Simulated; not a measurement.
# Decaying states in the gap of BaCSeO2

Aim: relax a made-up compound, BaCSeO2, and see how good a tunnel barrier it would be. It is built by putting Se for part of the O in the BaCO3 structure of space group R3m, with the volume rescaled by atomic radii. The parent structure comes from the Materials Project.

Main program and level: unnamed code; PBEsol DFT, plane waves, PAW files, in the first sound run; inputs show where later runs differ.

The structure was built from a prototype and need not be the compound's stable phase.

### Step 1. Starting point

The structure is monoclinic, space group Cm (No. 8). The conventional cell has a = 7.127 Å, b = 5.672 Å, c = 4.554 Å, α = 90.00°, β = 106.67°, γ = 90.00°. Ba has 3 Se at 2.90 to 3.01 Å and 6 O at 2.90 to 3.01 Å nearest. Nearest to C lie 2 O at 1.36 Å and 1 Se at 1.36 Å. O has 1 C at 1.36 Å and 3 Ba at 2.90 to 3.01 Å nearest. Se has 1 C at 1.36 Å and 3 Ba at 2.90 to 3.01 Å nearest. It derives from BaCO3. Se for part of the O in the BaCO3 structure of space group R3m. Farther neighbours and most contacts between anions are not listed.

### Step 2. Cell and atoms at rest

The substituted atoms don't fit the parent's cell, so cell and atoms relax together. A small smearing keeps the run stable in case the gap closes on the way.

File input.yaml:

```yaml
crystal:
  lattice:
    - [2.8360648587, 1.6374028096, 3.1652459005]
    - [-2.8360648587, 1.6374028096, 3.1652459005]
    - [0.0, -3.2748056192, 3.1652459005]
  atoms:
    - { symbol: Ba, position: [0.02737796, 0.02737796, 0.02737796] }
    - { symbol: C, position: [0.46735411, 0.46735411, 0.46735411] }
    - { symbol: O, position: [0.18721907, 0.60302492, 0.60302492] }
    - { symbol: O, position: [0.60302492, 0.18721907, 0.60302492] }
    - { symbol: Se, position: [0.60302492, 0.60302492, 0.18721907] }
kpoints:
  mp_grid: { grid: [6, 6, 6] }
scf:
  occupations: { method: gaussian, width: 0.03 }
hamiltonian:
  xc: pbesol
output:
  forces: true
  stress: true
relax:
  f_tol: 0.02
  max_steps: 60
  cell: {}
```

On the command line:

```sh
dft run input.yaml --threads 2 --pin off --max-ram 4096MiB --backend cpu --events-out ev --progress --plain --runs-dir out
```

Numbers of over 12 decimals in the logs are rounded to 6 here.

The log of the run:

```text
Engine: dft, x86_64-unknown-linux-gnu
Pseudopotentials: kind: paw
Pseudopotential: Ba, paw, valence charge 10, recommended cutoff 420 eV (normal), Ba.paw
Pseudopotential: C, paw, valence charge 4, recommended cutoff 420 eV (normal), C.paw
Pseudopotential: O, paw, valence charge 6, recommended cutoff 420 eV (normal), O.paw
Pseudopotential: Se, paw, valence charge 16, recommended cutoff 420 eV (normal), Se.paw
Functional definition: PBEsol
  exchange = pbesol_x
  correlation = pbesol_c
Crystal: 5 atoms, lattice volume = 88.192 Å³
Basis set: ecut = 420 eV, 1745 PW (Γ), exchange–correlation on 64×64×64 points (8 copies of the dense FFT grid, shifted against one another)
Bands: 26, of which v1, the nominal top of the filled ones, is band 21 counted from 1 (20 counted from 0)
Symmetry: 2 space group operations
Space group: Cm (ITA 8), of the structure as read, at distance tolerance 4.5e-5 Å
k-points: 68 of 216 (time reversal used)
Non-local potential: Ba, projectors of the file, l = 0: 3, l = 1: 2, l = 2: 2, l = 3: 2
Non-local potential: C, projectors of the file, l = 0: 2, l = 1: 2, l = 2: 1
Non-local potential: O, projectors of the file, l = 0: 2, l = 1: 2, l = 2: 1
Non-local potential: Se, projectors of the file, l = 0: 2, l = 1: 2, l = 2: 3, l = 3: 1
PAW form: soft (Blöchl's): semilocal exchange-correlation on the pseudo side does not see the compensation charge
PAW frozen core: Ba, regenerated for the run's functional, and the local potential with it (the file was generated under x = pbe(κ = 0.804, μ = 0.219515), c = pbe(β = 0.066725))
PAW frozen core: C, regenerated for the run's functional, and the local potential with it (the file was generated under x = pbe(κ = 0.804, μ = 0.219515), c = pbe(β = 0.066725))
PAW frozen core: O, regenerated for the run's functional, and the local potential with it (the file was generated under x = pbe(κ = 0.804, μ = 0.219515), c = pbe(β = 0.066725))
PAW frozen core: Se, regenerated for the run's functional, and the local potential with it (the file was generated under x = pbe(κ = 0.804, μ = 0.219515), c = pbe(β = 0.066725))
PAW one-centre angular grid: Ba, 194 points (default); XC on 64 Gauss nodes
PAW one-centre angular grid: C, 110 points (default); XC on 64 Gauss nodes
PAW one-centre angular grid: O, 110 points (default); XC on 64 Gauss nodes
PAW one-centre angular grid: Se, 590 points (default); XC on 64 Gauss nodes
Initial density: superposition of atomic densities (neutral atoms: chi_scale 0, normalization atom), corrected by the library's trained network
Initial wavefunctions: pseudopotential atomic-orbital guess
Functional: x = pbesol(κ = 0.804, μ = 0.123457), c = pbesol(β = 0.046)
SCF iter   1: F=—  HF=-12650.864008 eV  |F-HF|=—  |Δ(HF+E_count)|=         —  Δρ=1.05e-2  dr2=8.17e-2  ethr=1.77e-3  ⟨swp⟩=9.8  Hψ=10367  notcnv=0
preconditioner: auto → Resta (q_TF=auto, 2.411 Å⁻¹)  ε∞=3.7  [insulator: Δε(μ)=2.185 eV  Ē_g=13.125 eV  σ=0.030 eV  W_gap=1.00  n_scr=20 (ndim 8)  ℏωp=21.7 eV  f_vac=0.075  D(μ)=0.00/eV (n_scr^D=0)  ε∞_Penn≈3.7]
SCF iter   2: F=—  HF=-12650.849025 eV  |F-HF|=—  |Δ(HF+E_count)|=   1.50e-2  Δρ=3.15e-3  dr2=6.77e-3  ethr=1.94e-4  ⟨swp⟩=2.6  Hψ=3644  notcnv=0  defer=68
SCF iter   3: F=—  HF=-12650.849785 eV  |F-HF|=—  |Δ(HF+E_count)|=   7.60e-4  Δρ=1.59e-3  dr2=1.92e-3  ethr=1.61e-5  ⟨swp⟩=2.1  Hψ=3240  notcnv=0  defer=68
SCF iter   4: F=—  HF=-12650.850394 eV  |F-HF|=—  |Δ(HF+E_count)|=   6.09e-4  Δρ=4.79e-4  dr2=2.01e-4  ethr=4.56e-6  ⟨swp⟩=2.0  Hψ=2764  notcnv=0  defer=68
SCF iter   5: F=—  HF=-12650.850439 eV  |F-HF|=—  |Δ(HF+E_count)|=   4.51e-5  Δρ=1.28e-4  dr2=1.75e-5  ethr=4.78e-7  ⟨swp⟩=2.0  Hψ=2795  notcnv=0  defer=68
SCF iter   6: F=—  HF=-12650.850451 eV  |F-HF|=—  |Δ(HF+E_count)|=   1.22e-5  Δρ=2.51e-5  dr2=7.82e-7  ethr=4.17e-8  ⟨swp⟩=2.0  Hψ=2519  notcnv=0  defer=68
SCF iter   7: F=-12650.850452 eV  HF=-12650.850452 eV  |F-HF|=8.51e-8  |Δ(HF+E_count)|=   1.10e-6  Δρ=7.61e-6  dr2=6.32e-8  ethr=2.38e-10  ⟨swp⟩=5.3  Hψ=7757  notcnv=0
SCF 1 converged in 7 iterations: F = -12650.850452 eV  dr2 = 6.32e-8
  greatest PAW one-centre occupation: 1.000 electrons in one spin orbital (limit 2), on the Se atom at site 4 (counted from 0), in its partial waves of l = 2
relax step   1: F+E_penalty+E_count = -12650.85045236 eV  Δ(F+E_penalty+E_count) = +0.000e0 eV  max|allowed force component| = 3.874e1 eV/Å  Δτ_max = 0.0000 Å  P = +33.698 GPa  Ω = 88.192 Å³  (7 SCF iters, dr2 threshold 1.00e-7 eV, accepted)
Crystal: 5 atoms, lattice volume = 92.089 Å³
Basis set: ecut = 420 eV, 1805 PW (Γ), exchange–correlation on 64×64×64 points (8 copies of the dense FFT grid, shifted against one another)
Initial density: handed on by an earlier stage of this run
Initial wavefunctions: those handed on with the density
iter 1 solved again at ethr=1.36e-3 eV; its pass at ethr=3.10e-3 eV (dr2=5.73e-1 eV) is discarded
SCF iter   1: F=—  HF=-12656.473575 eV  |F-HF|=—  |Δ(HF+E_count)|=         —  Δρ=2.84e-2  dr2=5.77e-1  ethr=1.36e-3  ⟨swp⟩=1.0  Hψ=12583  notcnv=0
preconditioner: auto → Resta (q_TF=auto, 2.394 Å⁻¹)  ε∞=3.6  [insulator: Δε(μ)=2.714 eV  Ē_g=13.020 eV  σ=0.030 eV  W_gap=1.00  n_scr=20 (ndim 8)  ℏωp=21.2 eV  f_vac=0.083  D(μ)=0.00/eV (n_scr^D=0)  ε∞_Penn≈3.6]
SCF iter   2: F=—  HF=-12656.340214 eV  |F-HF|=—  |Δ(HF+E_count)|=   1.33e-1  Δρ=1.29e-2  dr2=1.00e-1  ethr=1.36e-3  ⟨swp⟩=2.9  Hψ=3090  notcnv=0
SCF iter   3: F=—  HF=-12656.321516 eV  |F-HF|=—  |Δ(HF+E_count)|=   1.87e-2  Δρ=4.73e-3  dr2=1.78e-2  ethr=2.39e-4  ⟨swp⟩=3.0  Hψ=3712  notcnv=0  defer=2
SCF iter   4: F=—  HF=-12656.318581 eV  |F-HF|=—  |Δ(HF+E_count)|=   2.94e-3  Δρ=1.40e-3  dr2=1.83e-3  ethr=4.25e-5  ⟨swp⟩=2.0  Hψ=3239  notcnv=0  defer=3
SCF iter   5: F=—  HF=-12656.318551 eV  |F-HF|=—  |Δ(HF+E_count)|=   3.05e-5  Δρ=4.68e-4  dr2=2.56e-4  ethr=4.36e-6  ⟨swp⟩=2.1  Hψ=3544  notcnv=0  defer=3
SCF iter   6: F=—  HF=-12656.318683 eV  |F-HF|=—  |Δ(HF+E_count)|=   1.32e-4  Δρ=1.43e-4  dr2=2.11e-5  ethr=6.10e-7  ⟨swp⟩=2.0  Hψ=3126  notcnv=0  defer=3
SCF iter   7: F=—  HF=-12656.318678 eV  |F-HF|=—  |Δ(HF+E_count)|=   4.82e-6  Δρ=6.63e-5  dr2=4.32e-6  ethr=5.01e-8  ⟨swp⟩=3.0  Hψ=3462  notcnv=0  defer=3
SCF iter   8: F=-12656.318683 eV  HF=-12656.318683 eV  |F-HF|=3.15e-7  |Δ(HF+E_count)|=   4.93e-6  Δρ=1.39e-5  dr2=2.39e-7  ethr=1.19e-9  ⟨swp⟩=5.0  Hψ=8266  notcnv=0
SCF 2 converged in 8 iterations: F = -12656.318683 eV  dr2 = 2.39e-7
[...]
relax step  29: F+E_penalty+E_count = -12658.29765177 eV  Δ(F+E_penalty+E_count) = +3.234e-2 eV  max|allowed force component| = 6.409e-1 eV/Å  Δτ_max = 0.0706 Å  P = -0.331 GPa  Ω = 101.975 Å³  energy of the carried Pulay correction = +3.102e-3 eV  (12 SCF iters, rejected (line search))
relax step  30: F+E_penalty+E_count = -12658.33524473 eV  Δ(F+E_penalty+E_count) = -5.248e-3 eV  max|allowed force component| = 1.837e-1 eV/Å  Δτ_max = 0.0289 Å  P = -0.142 GPa  Ω = 102.114 Å³  energy of the carried Pulay correction = +2.894e-3 eV  (11 SCF iters, accepted)
relax step  31: F+E_penalty+E_count = -12658.33605958 eV  Δ(F+E_penalty+E_count) = -8.148e-4 eV  max|allowed force component| = 1.050e-1 eV/Å  Δτ_max = 0.0284 Å  P = -0.028 GPa  Ω = 101.819 Å³  energy of the carried Pulay correction = +3.207e-3 eV  (6 SCF iters, dr2 threshold 5.00e-7 eV, accepted)
relax step  32: F+E_penalty+E_count = -12658.33783875 eV  Δ(F+E_penalty+E_count) = -1.779e-3 eV  max|allowed force component| = 2.591e-2 eV/Å  Δτ_max = 0.0190 Å  P = -0.007 GPa  Ω = 101.758 Å³  energy of the carried Pulay correction = +3.524e-3 eV  (5 SCF iters, dr2 threshold 5.00e-7 eV, accepted)
relax step  33: F+E_penalty+E_count = -12658.33808301 eV  Δ(F+E_penalty+E_count) = -2.443e-4 eV  max|allowed force component| = 2.828e-2 eV/Å  Δτ_max = 0.0050 Å  P = +0.009 GPa  Ω = 101.698 Å³  energy of the carried Pulay correction = +3.647e-3 eV  (5 SCF iters, dr2 threshold 4.80e-8 eV, accepted)
relax step  34: F+E_penalty+E_count = -12658.33818992 eV  Δ(F+E_penalty+E_count) = -1.069e-4 eV  max|allowed force component| = 7.268e-3 eV/Å  Δτ_max = 0.0033 Å  P = +0.022 GPa  Ω = 101.727 Å³  energy of the carried Pulay correction = +3.633e-3 eV  (5 SCF iters, dr2 threshold 5.00e-8 eV, accepted)
relax step  35: F+E_penalty+E_count = -12658.37736291 eV  Δ(F+E_penalty+E_count) = -3.917e-2 eV  max|allowed force component| = 1.270e-2 eV/Å  Δτ_max = 0.0000 Å  P = +0.510 GPa  Ω = 101.727 Å³  stress off target by 1.19e0 GPa  SCF on the basis re-selected at this cell (its energy is not comparable with the rows above)  (9 SCF iters)
relax step  36: F+E_penalty+E_count = -12658.38332623 eV  Δ(F+E_penalty+E_count) = -5.963e-3 eV  max|allowed force component| = 5.956e-2 eV/Å  Δτ_max = 0.0333 Å  P = +0.130 GPa  Ω = 102.202 Å³  energy of the carried Pulay correction = -9.754e-4 eV  (6 SCF iters, dr2 threshold 5.00e-7 eV, accepted)
relax step  37: F+E_penalty+E_count = -12658.38339945 eV  Δ(F+E_penalty+E_count) = -7.322e-5 eV  max|allowed force component| = 1.125e-2 eV/Å  Δτ_max = 0.0083 Å  P = -0.017 GPa  Ω = 102.472 Å³  energy of the carried Pulay correction = -1.509e-3 eV  (5 SCF iters, dr2 threshold 2.63e-7 eV, accepted)
relax step  38: F+E_penalty+E_count = -12658.38560310 eV  Δ(F+E_penalty+E_count) = -2.204e-3 eV  max|allowed force component| = 9.614e-3 eV/Å  Δτ_max = 0.0000 Å  P = +0.016 GPa  Ω = 102.472 Å³  stress off target by 9.19e-2 GPa  SCF on the basis re-selected at this cell (its energy is not comparable with the rows above)  (8 SCF iters)
relax step  39: F+E_penalty+E_count = -12658.38564548 eV  Δ(F+E_penalty+E_count) = -4.238e-5 eV  max|allowed force component| = 3.014e-3 eV/Å  Δτ_max = 0.0037 Å  P = -0.005 GPa  Ω = 102.486 Å³  energy of the carried Pulay correction = -2.740e-5 eV  (5 SCF iters, dr2 threshold 2.11e-8 eV, accepted)
iter 1 solved again at ethr=1.32e-6 eV; its pass at ethr=3.10e-3 eV (dr2=5.53e-4 eV) is discarded
SCF iter   1: F=—  HF=-12658.385650 eV  |F-HF|=—  |Δ(HF+E_count)|=         —  Δρ=5.18e-5  dr2=9.42e-8  ethr=1.32e-6  ⟨swp⟩=3.0  Hψ=14340  notcnv=0
eigensolver tolerance schedule: the retry pair's looser diagonalisation over-reported the residual by 5867.51 of it (diagonalisation noise at an unbounded share of the residual, at the tolerance the schedule requests for it); recorded, not acted on — ethr = c·dr2/N_el stays at c = 1.0e-1
SCF iter   2: F=—  HF=-12658.385643 eV  |F-HF|=—  |Δ(HF+E_count)|=   7.48e-6  Δρ=2.61e-5  dr2=2.85e-8  ethr=2.24e-10  ⟨swp⟩=3.0  Hψ=4578  notcnv=0
SCF iter   3: F=—  HF=-12658.385657 eV  |F-HF|=—  |Δ(HF+E_count)|=   1.37e-5  Δρ=1.12e-5  dr2=7.15e-9  ethr=6.78e-11  ⟨swp⟩=2.0  Hψ=3196  notcnv=0
SCF iter   4: F=—  HF=-12658.385660 eV  |F-HF|=—  |Δ(HF+E_count)|=   3.02e-6  Δρ=6.64e-7  dr2=8.07e-10  ethr=1.70e-11  ⟨swp⟩=2.0  Hψ=2615  notcnv=0
SCF iter   5: F=—  HF=-12658.385660 eV  |F-HF|=—  |Δ(HF+E_count)|=   1.95e-9  Δρ=5.62e-7  dr2=2.80e-10  ethr=1.92e-12  ⟨swp⟩=2.0  Hψ=3196  notcnv=0
SCF iter   6: F=—  HF=-12658.385660 eV  |F-HF|=—  |Δ(HF+E_count)|=   2.92e-9  Δρ=2.79e-7  dr2=7.39e-11  ethr=1.00e-12  ⟨swp⟩=2.0  Hψ=2785  notcnv=0
SCF iter   7: F=-12658.385660 eV  HF=-12658.385660 eV  |F-HF|=3.64e-12  |Δ(HF+E_count)|=  3.49e-10  Δρ=6.60e-8  dr2=3.53e-12  ethr=1.00e-12  ⟨swp⟩=5.0  Hψ=7482  notcnv=0
SCF 40 converged in 7 iterations: F = -12658.385660 eV  dr2 = 3.53e-12
relax step  40: F+E_penalty+E_count = -12658.38565959 eV  Δ(F+E_penalty+E_count) = -1.411e-5 eV  max|allowed force component| = 2.948e-3 eV/Å  Δτ_max = 0.0000 Å  P = -0.005 GPa  Ω = 102.486 Å³  stress off target by 2.06e-2 GPa  SCF on the basis re-selected at this cell (its energy is not comparable with the rows above)  (7 SCF iters)
basis re-selected at this cell: Δ(F+E_penalty+E_count) = -1.411e-5 eV, ΔP = +0.000 GPa vs the last step (what re-selecting the basis moved, of the pressure what is left beyond the Pulay correction that the steps carried, after the strain that the cell walked since its last selection, with what the two solves' SCF thresholds leave and, on support functions, any second-order correction that the steps lacked; it is no m [...]
SCF converged after 7 iterations
Free energy (F): -12658.385660 eV
Harris-Foulkes:  -12658.385660 eV  (|F-HF|=3.64e-12)
Internal energy: -12658.385660 eV  (E = F + TS)
E sigma→0 (E₀):  -12658.385660 eV
Fermi energy:    7.052040 eV
--- Per-component energies (eV) ---
  E_band       = -529.328196
  E_kinetic    = 726.880540
  E_local      = -4261.630630  (includes V_loc(G=0)·N_el)
  E_nonlocal   = -410.546722
  E_hartree    = 1895.826881
  E_xc         = -462.677097
  E_vxc        = -478.582083  (∫ρ·V_xc dr)
  E_paw        = -7408.342875  (= ΣΔE_a)
  E_vpaw       = 102.892649  (= ΣTr[D̂ρ^β])
  E_aug_tail   = 0.004333  (compensation charges beyond the density's cutoff)
  E_ewald      = -2739.151650
  E_core_change = 1.251560  (= ΣΔE_core)
  E_smearing   = -0.000000  (= −TS)
  E_closure    = -0.000000  (closes the sum)
  Σ components = -12658.385660   (vs F -12658.385660, Δ=0.00e0)
--- Forces (eV/Å), atoms counted from 1 ---
  atom   1  Ba     0.00000000     0.00114368     0.00049917
  atom   2  C      0.00000000    -0.00279566    -0.00294763
  atom   3  O     -0.00051330     0.00046188     0.00137102
  atom   4  O      0.00051330     0.00046188     0.00137102
  atom   5  Se     0.00000000     0.00072840    -0.00029350
  max |Σ_I F_I| component: 1.83e-7 eV/Å
--- Stress (GPa, compression-positive) ---
        0.002787       0.000000      -0.000000
        0.000000      -0.003033      -0.009761
       -0.000000      -0.009761      -0.015152
  P = ⅓ Tr σ = -0.0051 GPa (-0.051 kbar)
--- Relaxed structure (36 steps of the walk, 31 accepted, 4 SCFs on fresh bases) ---
  F+E_penalty+E_count = -12658.38565959 eV   max|allowed force component| = 2.948e-3 eV/Å   (the final SCF, on the basis selected at the relaxed cell)
  cell:  # Å, volume = 102.4860 Å³
    - [2.998250, 1.543324, 2.762171]
    - [-2.998250, 1.543324, 2.762171]
    - [-6.851673456878499e-17, -4.294945, 3.387231]
  atoms:
    - { symbol: Ba, position: [0.061471, 0.061471, -0.077058] }
    - { symbol: C, position: [0.453906, 0.453906, 0.527387] }
    - { symbol: O, position: [0.233682, 0.606158, 0.634658] }
    - { symbol: O, position: [0.606158, 0.233682, 0.634658] }
    - { symbol: Se, position: [0.532783, 0.532783, 0.168356] }
```

The job ended after 4.7 min (2 threads of Intel Xeon Platinum 8488C (Sapphire Rapids), shared host; peak memory 0.53 GiB).

The steps of the relaxation (22 of 40):

| step | energy less that of the first step (eV) | largest force component (eV/Å) | pressure (GPa) | volume (Å³) |
| --- | --- | --- | --- | --- |
| 1 | 0.0000 | 38.7396 | 33.70 | 88.19 |
| 3 | -6.7728 | 5.6980 | 2.28 | 98.02 |
| 5 | -7.2042 | 1.6373 | 1.54 | 98.55 |
| 7 | -7.2850 | 0.7652 | 0.56 | 101.97 |
| 8 | -7.3030 | 0.6143 | 0.26 | 102.81 |
| 10 | -7.3173 | 0.3749 | 0.05 | 103.15 |
| 12 | -7.3225 | 0.0267 | 0.04 | 103.26 |
| 14* | -7.4174 | 0.0198 | 1.16 | 103.22 |
| 16 | -7.3732 | 1.1999 | -0.99 | 109.39 |
| 18 | -7.4346 | 0.1473 | 0.01 | 107.86 |
| 20 | -7.4367 | 0.0620 | 0.04 | 107.64 |
| 21 | -7.4371 | 0.0636 | 0.06 | 107.62 |
| 23 | -7.4425 | 0.0691 | -0.09 | 106.76 |
| 25 | -7.4548 | 0.5763 | 0.24 | 102.70 |
| 27 | -7.4795 | 0.3180 | -0.33 | 102.60 |
| 29 | -7.4472 | 0.6409 | -0.33 | 101.98 |
| 31 | -7.4856 | 0.1050 | -0.03 | 101.82 |
| 33 | -7.4876 | 0.0283 | 0.01 | 101.70 |
| 34 | -7.4877 | 0.0073 | 0.02 | 101.73 |
| 36 | -7.5329 | 0.0596 | 0.13 | 102.20 |
| 38* | -7.5352 | 0.0096 | 0.02 | 102.47 |
| 40* | -7.5352 | 0.0029 | -0.01 | 102.49 |

Relaxation steps marked * repeat the geometry before them on a plane-wave basis chosen anew for their cell, so energy and pressure can jump there. Other such steps can lie between the rows shown. Relaxation steps 6, 16, 25, 28, 29 were tried and not accepted.

The run keeps the 2 symmetry operations that it works with, so distortions that break them were not tested.

| cell as run | before | after | change |
| --- | --- | --- | --- |
| a (Å) | 4.554 | 4.359 | -4.3 % |
| b (Å) | 4.554 | 4.359 | -4.3 % |
| c (Å) | 4.554 | 5.470 | +20.1 % |
| α (°) | 77.03 | 83.43 | +8.3 % |
| β (°) | 77.03 | 83.43 | +8.3 % |
| γ (°) | 77.03 | 86.92 | +12.8 % |
| volume (Å³/atom) | 17.64 | 20.50 | +16.2 % |

The atoms that moved most (Å, as changes of fractional coordinates times the final cell):

| atom | dx | dy | dz | length |
| --- | --- | --- | --- | --- |
| Ba1 | 0.000 | 0.554 | -0.165 | 0.578 |
| Se5 | 0.000 | -0.136 | -0.452 | 0.472 |
| C2 | 0.000 | -0.299 | 0.129 | 0.326 |
| O3 | 0.130 | -0.059 | 0.244 | 0.283 |
| O4 | -0.130 | -0.059 | 0.244 | 0.283 |

The relaxed structure:

```cif
data_structure
_symmetry_space_group_name_H-M 'P 1'
_symmetry_Int_Tables_number 1
_cell_length_a 4.3590
_cell_length_b 4.3590
_cell_length_c 5.4699
_cell_angle_alpha 83.431
_cell_angle_beta 83.431
_cell_angle_gamma 86.917
_cell_volume 102.49
loop_
_atom_site_label
_atom_site_type_symbol
_atom_site_fract_x
_atom_site_fract_y
_atom_site_fract_z
_atom_site_occupancy
Ba1 Ba 0.06147 0.06147 0.92294 1
C2 C 0.45391 0.45391 0.52739 1
O3 O 0.23368 0.60616 0.63466 1
O4 O 0.60616 0.23368 0.63466 1
Se5 Se 0.53278 0.53278 0.16836 1
```

This step gave:

- free energy: -12658.3857 eV
- Fermi energy: 7.052 eV
- pressure: -0.005133 GPa

The largest force component on a free atom ends at 0.0029 eV/Å.

[end of part 1 of 3]

[Logs are printed without paths, hosts, clocks, repeated set-up lines and the standing remarks that a program may print on its own settings, such as how far it seeks lower states.]

[Hosts, paths, dates, database ids (printed as entryN), source tags and the programs' standing remarks are cut or masked in the printed files.]
